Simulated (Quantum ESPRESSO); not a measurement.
# Angle-resolved view of the (110) face of zinc-blende ZnS (14-atom slab), part 2 of 6

How far below the vacuum do the levels of the (110) face of zinc-blende ZnS (14-atom slab) lie, and where along the normal do they sit?

Quantum ESPRESSO 7.5; DFT, PBEsol, plane waves, ultrasoft GBRV pseudopotentials, scalar-relativistic.

So far: Starting point; Relaxation.

## (3) Self-consistent run

The self-consistent run comes first.

scf.in

```
&control
  calculation = 'scf'
  prefix = 'pes'
  outdir = './tmp'
  pseudo_dir = './pp'
  tprnfor = .true.
/
&system
  ibrav = 0
  nat = 14
  ntyp = 2
  ecutwfc = 40.0
  ecutrho = 200.0
  occupations = 'smearing'
  nbnd = 108
  smearing = 'fd'
  degauss = 0.00147
/
&electrons
  conv_thr = 8.4e-08
  mixing_beta = 0.3
  electron_maxstep = 120
  mixing_mode = 'local-TF'
/
ATOMIC_SPECIES
S 32.0600 s_pbesol_v1.4.uspp.F.UPF
Zn 65.3800 zn_pbesol_v1.uspp.F.UPF
CELL_PARAMETERS angstrom
 3.824740460 0.000000000 0.000000000
 0.000000000 5.409001500 0.000000000
 0.000000000 0.000000000 25.774222200
ATOMIC_POSITIONS crystal
S 0.500000000 0.245821200 0.726847860
Zn 0.000000000 0.049764400 0.706183900
Zn 0.500000000 0.479636890 0.652201710
S 1.000000000 0.734158130 0.648586580
Zn 0.000000000 0.000000000 0.574197010
S 0.500000000 0.250000000 0.574197010
Zn 0.500000000 0.500000000 0.500000000
S 1.000000000 0.750000000 0.500000000
Zn 0.000000000 0.000000000 0.425802990
S 0.500000000 0.250000000 0.425802990
Zn 0.500000000 0.479636890 0.347798290
S 1.000000000 0.734158130 0.351413420
Zn 0.000000000 0.049764400 0.293816100
S 0.500000000 0.245821200 0.273152140
K_POINTS automatic
8 6 1 0 0 0
```

Run with:

```bash
$ OMP_NUM_THREADS=1 mpirun -n 4 pw.x -nk 4 -in scf.in > scf.out
```

The log of the run:

```text
[banner, memory and clock lines left out]
Program PWSCF v.7.5 starts

          URL

     Message from routine setup:
     using ibrav=0 with symmetry is DISCOURAGED, use correct ibrav instead

     G-vector sticks info

     bravais-lattice index     =            0
     lattice parameter (alat)  =       7.2277  a.u.
     unit-cell volume          =    3598.3321 (a.u.)^3
     number of atoms/cell      =           14
     number of atomic types    =            2
     number of electrons       =       182.00
     number of Kohn-Sham states=          108
     kinetic-energy cutoff     =      40.0000  Ry
     charge density cutoff     =     200.0000  Ry
     scf convergence threshold =      8.4E-08
     mixing beta               =       0.3000
     number of iterations used =            8  local-TF  mixing
     Exchange-correlation= SLA  PW   PSX  PSC
                           (   1   4  10   8   0   0   0)

     celldm(1)=   7.227712  celldm(2)=   0.000000  celldm(3)=   0.000000
     celldm(4)=   0.000000  celldm(5)=   0.000000  celldm(6)=   0.000000

     crystal axes: (cart. coord. in units of alat)
               a(1) = (   1.000000   0.000000   0.000000 )
               a(2) = (   0.000000   1.414214   0.000000 )
               a(3) = (   0.000000   0.000000   6.738816 )

     reciprocal axes: (cart. coord. in units 2 pi/alat)
               b(1) = (  1.000000  0.000000  0.000000 )
               b(2) = (  0.000000  0.707107  0.000000 )
               b(3) = (  0.000000  0.000000  0.148394 )

     PseudoPot. # 1 for S  read from file:
     ./pp/s_pbesol_v1.4.uspp.F.UPF
     Pseudo is Ultrasoft + core correction, Zval =  6.0
     Generated by new atomic code, or converted to UPF format
     Using radial grid of  907 points,  6 beta functions with:
                l(1) =   0
                l(2) =   0
                l(3) =   1
                l(4) =   1
                l(5) =   2
                l(6) =   2
     Q(r) pseudized with  8 coefficients,  rinner =    1.300   1.300   1.300
                                                       1.300   1.300

     PseudoPot. # 2 for Zn read from file:
     ./pp/zn_pbesol_v1.uspp.F.UPF
     Pseudo is Ultrasoft, Zval = 20.0
     Generated by new atomic code, or converted to UPF format
     Using radial grid of  943 points,  6 beta functions with:
                l(1) =   0
                l(2) =   0
                l(3) =   1
                l(4) =   1
                l(5) =   2
                l(6) =   2
     Q(r) pseudized with  8 coefficients,  rinner =    1.100   1.100   1.100
                                                       1.100   1.100

     atomic species   valence    mass     pseudopotential
     S                 6.00    32.06000     S ( 1.00)
     Zn               20.00    65.38000     Zn( 1.00)

      4 Sym. Ops. (no inversion) found

   Cartesian axes

     site n.     atom                  positions (alat units)
         1        S      tau(   1) = (   0.5000000   0.3476438   4.8980940  )
         2        Zn     tau(   2) = (   0.0000000   0.0703775   4.7588434  )
         3        Zn     tau(   3) = (   0.5000000   0.6783092   4.3950673  )
         4        S      tau(   4) = (   1.0000000   1.0382567   4.3707056  )
         5        Zn     tau(   5) = (   0.0000000   0.0000000   3.8694080  )
         6        S      tau(   6) = (   0.5000000   0.3535535   3.8694080  )
         7        Zn     tau(   7) = (   0.5000000   0.7071070   3.3694080  )
         8        S      tau(   8) = (   1.0000000   1.0606605   3.3694080  )
         9        Zn     tau(   9) = (   0.0000000   0.0000000   2.8694080  )
        10        S      tau(  10) = (   0.5000000   0.3535535   2.8694080  )
        11        Zn     tau(  11) = (   0.5000000   0.6783092   2.3437487  )
        12        S      tau(  12) = (   1.0000000   1.0382567   2.3681104  )
        13        Zn     tau(  13) = (   0.0000000   0.0703775   1.9799726  )
        14        S      tau(  14) = (   0.5000000   0.3476438   1.8407220  )

     number of k points=    20  Fermi-Dirac smearing, width (Ry)=  0.0015
                       cart. coord. in units 2pi/alat
        k(    1) = (   0.0000000   0.0000000   0.0000000), wk =   0.0416667
        k(    2) = (   0.0000000   0.1178511   0.0000000), wk =   0.0833333
        k(    3) = (   0.0000000   0.2357022   0.0000000), wk =   0.0833333
        k(    4) = (   0.0000000  -0.3535533   0.0000000), wk =   0.0416667
        k(    5) = (   0.1250000   0.0000000   0.0000000), wk =   0.0833333
        k(    6) = (   0.1250000   0.1178511   0.0000000), wk =   0.1666667
        k(    7) = (   0.1250000   0.2357022   0.0000000), wk =   0.1666667
        k(    8) = (   0.1250000  -0.3535533   0.0000000), wk =   0.0833333
        k(    9) = (   0.2500000   0.0000000   0.0000000), wk =   0.0833333
        k(   10) = (   0.2500000   0.1178511   0.0000000), wk =   0.1666667
        k(   11) = (   0.2500000   0.2357022   0.0000000), wk =   0.1666667
        k(   12) = (   0.2500000  -0.3535533   0.0000000), wk =   0.0833333
        k(   13) = (   0.3750000   0.0000000   0.0000000), wk =   0.0833333
        k(   14) = (   0.3750000   0.1178511   0.0000000), wk =   0.1666667
        k(   15) = (   0.3750000   0.2357022   0.0000000), wk =   0.1666667
        k(   16) = (   0.3750000  -0.3535533   0.0000000), wk =   0.0833333
        k(   17) = (  -0.5000000   0.0000000   0.0000000), wk =   0.0416667
        k(   18) = (  -0.5000000   0.1178511   0.0000000), wk =   0.0833333
        k(   19) = (  -0.5000000   0.2357022   0.0000000), wk =   0.0833333
        k(   20) = (  -0.5000000  -0.3535533   0.0000000), wk =   0.0416667

     Dense  grid:   171789 G-vectors     FFT dimensions: (  36,  48, 225)

     Smooth grid:   123137 G-vectors     FFT dimensions: (  30,  45, 200)

     Initial potential from superposition of free atoms

     starting charge     181.9988, renormalised to     182.0000

     negative rho (up, down):  1.238E-03 0.000E+00
     Starting wfcs are  119 randomized atomic wfcs

     per-process dynamical memory:   290.9 Mb

     Self-consistent Calculation

     iteration #  1     ecut=    40.00 Ry     beta= 0.30
     Davidson diagonalization with overlap
     ethr =  1.00E-02,  avg # of iterations =  4.9

     Threshold (ethr) on eigenvalues was too large:
     Diagonalizing with lowered threshold

     Davidson diagonalization with overlap
     ethr =  4.25E-04,  avg # of iterations =  6.2

     negative rho (up, down):  8.362E-04 0.000E+00

     total energy              =   -3397.61090744 Ry
     estimated scf accuracy    <       0.78180553 Ry

[...]
Davidson diagonalization with overlap
     ethr =  7.44E-11,  avg # of iterations =  3.7

     negative rho (up, down):  1.245E-03 0.000E+00

     End of self-consistent calculation

          k = 0.0000 0.0000 0.0000 ( 15409 PWs)   bands (ev):

  -124.1548-124.1548-124.0701-124.0701-124.0583-123.9833-123.9833 -78.5662
   -78.5662 -78.4533 -78.4533 -78.4298 -78.4298 -78.4063 -78.4062 -78.3977
   -78.3977 -78.3958 -78.3958 -78.3884 -78.3882 -78.3879 -78.3288 -78.3288
   -78.3113 -78.3113 -78.2986 -78.2986 -12.5142 -12.2683 -11.9246 -11.5785
   -11.3815 -11.2280 -11.2215  -5.9289  -5.9153  -5.9142  -5.9025  -5.8356
    -5.8084  -5.8067  -5.7684  -5.7493  -5.7479  -5.7121  -5.7036  -5.6705
    -5.6234  -5.5939  -5.5435  -5.5093  -5.4959  -5.4666  -5.4254  -5.4254
    -5.4231  -5.4019  -5.3783  -5.3599  -5.3586  -5.3551  -5.3357  -5.3179
    -5.2555  -5.2483  -5.2470  -5.1773  -5.0525  -5.0496  -4.0493  -3.8966
    -3.5538  -3.0756  -2.5626  -2.3910  -2.2375  -1.7103  -1.6079  -1.5209
    -1.3301  -1.2561  -0.8948  -0.4691  -0.3411  -0.3130   0.1609   0.3211
     0.3856   0.4462   0.5251   2.7300   3.4488   3.9082   4.2455   4.3415
     4.7563   4.8912   4.9612   5.4874   5.8981   6.1859   6.2586   6.5793
     6.6838   6.9467   6.9534   7.0765

          k = 0.0000 0.1179 0.0000 ( 15395 PWs)   bands (ev):

  -124.1548-124.1548-124.0701-124.0701-124.0583-123.9833-123.9833 -78.5662
   -78.5662 -78.4533 -78.4533 -78.4298 -78.4298 -78.4063 -78.4062 -78.3977
   -78.3977 -78.3958 -78.3958 -78.3884 -78.3882 -78.3879 -78.3288 -78.3288
   -78.3113 -78.3113 -78.2986 -78.2986 -12.4461 -12.2107 -11.8893 -11.5846
   -11.4531 -11.2810 -11.2794  -5.9308  -5.9042  -5.9037  -5.9022  -5.8149
[...]
6.8122   7.0087   7.1124   7.1770

          k = 0.0000 0.2357 0.0000 ( 15372 PWs)   bands (ev):

  -124.1548-124.1548-124.0701-124.0701-124.0583-123.9833-123.9833 -78.5662
[...]
7.0603   7.1804   7.2547   7.5265

          k = 0.0000-0.3536 0.0000 ( 15396 PWs)   bands (ev):

  -124.1548-124.1548-124.0701-124.0701-124.0583-123.9833-123.9833 -78.5662
[...]
7.0887   7.2462   7.3136   7.3262

          k = 0.1250 0.0000 0.0000 ( 15409 PWs)   bands (ev):

  -124.1548-124.1548-124.0701-124.0701-124.0583-123.9833-123.9833 -78.5662
[...]
6.3990   6.7502   6.9400   7.0258

          k = 0.1250 0.1179 0.0000 ( 15408 PWs)   bands (ev):

  -124.1548-124.1548-124.0701-124.0701-124.0583-123.9833-123.9833 -78.5662
[...]
6.5176   6.8896   6.9520   7.2309

          k = 0.1250 0.2357 0.0000 ( 15363 PWs)   bands (ev):

  -124.1548-124.1548-124.0701-124.0701-124.0583-123.9833-123.9833 -78.5662
[...]
6.8832   7.1083   7.1289   7.2744

          k = 0.1250-0.3536 0.0000 ( 15334 PWs)   bands (ev):

  -124.1548-124.1548-124.0701-124.0701-124.0583-123.9833-123.9833 -78.5662
[...]
6.9101   7.1017   7.2600   7.3997

          k = 0.2500 0.0000 0.0000 ( 15361 PWs)   bands (ev):

  -124.1548-124.1548-124.0701-124.0701-124.0583-123.9833-123.9833 -78.5662
[...]
6.5766   6.8484   6.9461   7.5436

          k = 0.2500 0.1179 0.0000 ( 15350 PWs)   bands (ev):

  -124.1548-124.1548-124.0701-124.0701-124.0583-123.9833-123.9833 -78.5662
[...]
6.7497   7.0258   7.0879   7.5187

          k = 0.2500 0.2357 0.0000 ( 15340 PWs)   bands (ev):

  -124.1548-124.1548-124.0701-124.0701-124.0583-123.9833-123.9833 -78.5662
[...]
7.1009   7.2313   7.3036   7.4176

          k = 0.2500-0.3536 0.0000 ( 15382 PWs)   bands (ev):

  -124.1548-124.1548-124.0701-124.0701-124.0583-123.9833-123.9833 -78.5662
[...]
7.3120   7.3354   7.4742   7.4911

          k = 0.3750 0.0000 0.0000 ( 15330 PWs)   bands (ev):

  -124.1548-124.1548-124.0701-124.0701-124.0583-123.9833-123.9833 -78.5662
[...]
6.8616   7.2706   7.4370   7.5354

          k = 0.3750 0.1179 0.0000 ( 15375 PWs)   bands (ev):

  -124.1548-124.1548-124.0701-124.0701-124.0583-123.9833-123.9833 -78.5662
[...]
7.1897   7.4524   7.5120   7.7047

          k = 0.3750 0.2357 0.0000 ( 15380 PWs)   bands (ev):

  -124.1548-124.1548-124.0701-124.0701-124.0583-123.9833-123.9833 -78.5662
[...]
7.3837   7.4921   7.6725   7.6979

          k = 0.3750-0.3536 0.0000 ( 15394 PWs)   bands (ev):

  -124.1548-124.1548-124.0701-124.0701-124.0583-123.9833-123.9833 -78.5662
[...]
7.2769   7.3150   7.5126   7.6105

          k =-0.5000 0.0000 0.0000 ( 15354 PWs)   bands (ev):

  -124.1548-124.1548-124.0701-124.0701-124.0583-123.9833-123.9833 -78.5662
[...]
7.1104   7.1684   7.3808   7.5328

          k =-0.5000 0.1179 0.0000 ( 15380 PWs)   bands (ev):

  -124.1548-124.1548-124.0701-124.0701-124.0583-123.9833-123.9833 -78.5662
[...]
7.1236   7.3487   7.8072   7.8869

          k =-0.5000 0.2357 0.0000 ( 15356 PWs)   bands (ev):

  -124.1548-124.1548-124.0701-124.0701-124.0583-123.9833-123.9833 -78.5662
[...]
7.1769   7.5062   7.9136   8.2580

          k =-0.5000-0.3536 0.0000 ( 15388 PWs)   bands (ev):

  -124.1548-124.1548-124.0701-124.0701-124.0583-123.9833-123.9833 -78.5662
[...]
-5.7246  -5.7103  -5.6831  -5.6627  -5.6483  -5.6413  -5.6411  -5.6174
    -5.6028  -5.4903  -5.4712  -5.4540  -5.4497  -5.3875  -5.3869  -5.3705
    -5.3517  -5.3406  -5.3346  -5.3345  -5.3202  -5.2484  -5.2451  -5.1523
    -5.1379  -5.1159  -5.0820  -5.0404  -4.9958  -4.9911  -4.7786  -4.5736
    -4.5632  -4.2004  -4.0625  -3.9196  -3.7236  -2.2316  -2.1950  -1.9572
    -1.9544  -1.6041  -1.6031  -1.2648  -1.1136  -0.7944  -0.6752  -0.6437
    -0.5327  -0.2140  -0.1458   3.7179   4.1865   4.2927   5.1084   5.2599
     5.4795   5.7350   6.0539   6.1867   6.3008   6.3269   6.7388   6.9569
     7.1585   7.5784   7.6381   7.9034

     the Fermi energy is     2.2324 ev

!    total energy              =   -3397.49351254 Ry
     estimated scf accuracy    <       0.00000006 Ry
     smearing contrib. (-TS)   =      -0.00000000 Ry
     internal energy E=F+TS    =   -3397.49351254 Ry

     The total energy is F=E-TS. E is the sum of the following terms:
     one-electron contribution =  -14537.60080562 Ry
     hartree contribution      =    7274.50535815 Ry
     xc contribution           =    -350.72701871 Ry
     ewald contribution        =    4216.32895364 Ry

     convergence has been achieved in  14 iterations

     negative rho (up, down):  1.245E-03 0.000E+00

     Forces acting on atoms (cartesian axes, Ry/au):

     atom    1 type  1   force =     0.00000000    0.00201751    0.00127996
     atom    2 type  2   force =     0.00000000    0.00119813   -0.00319543
     atom    3 type  2   force =     0.00000000    0.00725511   -0.00272326
     atom    4 type  1   force =     0.00000000   -0.00021384   -0.01016746
     atom    5 type  2   force =    -0.00000000   -0.00645459    0.00067172
     atom    6 type  1   force =     0.00000000   -0.00388776    0.00327741
     atom    7 type  2   force =     0.00000000    0.00162784    0.00000000
     atom    8 type  1   force =     0.00000000   -0.00145696    0.00000000
     atom    9 type  2   force =     0.00000000   -0.00645459   -0.00067172
     atom   10 type  1   force =     0.00000000   -0.00388776   -0.00327741
     atom   11 type  2   force =     0.00000000    0.00725511    0.00272326
     atom   12 type  1   force =     0.00000000   -0.00021384    0.01016746
     atom   13 type  2   force =    -0.00000000    0.00119813    0.00319543
     atom   14 type  1   force =     0.00000000    0.00201751   -0.00127996

     Total force =     0.022414     Total SCF correction =     0.001097

     XML data file, charge density, pseudopotentials, collected wavefunctions

                                        0.00s GPU  (     357 calls)
```

Run time: 5.2 min. Hardware: 4 MPI ranks of Arm Neoverse V2, shared host; 21 min of CPU time.

This step gave:

```yaml
free_energy: -46225.2541 eV
fermi_energy: 2.232 eV
gap_on_the_k_mesh: 2.205 eV
```

## (4) Planar potential and vacuum level

pp.x writes the bare plus Hartree potential and average.x takes its planar mean, whose flat part in the vacuum is the vacuum level.

pp.in

```
&inputpp
  prefix = 'pes'
  outdir = './tmp'
  filplot = 'v.dat'
  plot_num = 11
/
```

average.in

```
1
v.dat
1.0
400
3
3.779
```

Run with:

```bash
$ OMP_NUM_THREADS=1 pp.x -in pp.in > pp.out
$ OMP_NUM_THREADS=1 average.x < average.in > average.out
```

The log of the run:

```text
[banner, memory and clock lines left out]
Program POST-PROC v.7.5 starts

          URL

     ./tmp/pes.save/

     IMPORTANT: XC functional enforced from input :
     Exchange-correlation= PBESOL
                           (   1   4  10   8   0   0   0)
     Any further DFT definition will be discarded
     Please, verify this is what you really want

     G-vector sticks info

     negative rho (up, down):  1.245E-03 0.000E+00

     Calling punch_plot, plot_num =  11
     Writing data to file  v.dat
     Message from routine chdens:
     namelist plot not found or invalid, exiting
```

Run time: 2.7 s. Hardware: 1 MPI rank.

Numbers from this step:

```yaml
ionisation_potential_upper_face: 6.025 eV
upper_vacuum_level_less_the_lowest_empty_level_kohn_sham_affinity: 3.820 eV
ionisation_potential_lower_face: 6.025 eV
```

The planar mean, electrostatic potential oscillates, so the rows of the table below give means over windows of 1.93 Å about each position, cut where the curve ends. Its maxima inside the range that stand out by 2 % of the span (Å: eV): 8.2: -0.722, 10.0: 1.82, 11.9: 1.56, 13.9: 1.56, 15.8: 1.82, 17.6: -0.722. Its minima: 7.2: -6.10, 9.0: -8.24, 11.0: -7.98, 12.9: -8.03, 14.8: -7.98, 16.8: -8.24, 18.6: -6.10.

From the valence-band maximum. Table of planar mean, electrostatic potential by z; means over each step:

| z (Å) | planar mean, electrostatic potential (eV) |
| --- | --- |
| 0.96 | 6.03 |
| 2.90 | 6.02 |
| 4.83 | 5.93 |
| 6.76 | -0.901 |
| 8.69 | -4.02 |
| 10.62 | -2.92 |
| 12.55 | -3.07 |
| 14.48 | -3.03 |
| 16.41 | -3.15 |
| 18.34 | -2.88 |
| 20.27 | 5.28 |
| 22.20 | 6.02 |
| 24.13 | 6.03 |

[end of part 2 of 6]

[Logs are printed without paths, hosts, clocks, repeated set-up lines and the standing remarks that a program may print on its own settings, such as how far it seeks lower states.]

[Hosts, paths, dates, database ids (printed as entryN), source tags and the programs' standing remarks are cut or masked in the printed files.]

[Maps of the electrostatic potential energy from the unnamed code leave out the sawtooth potential of an applied field or a dipole correction, so their vacuum need not be flat; work functions include it.]
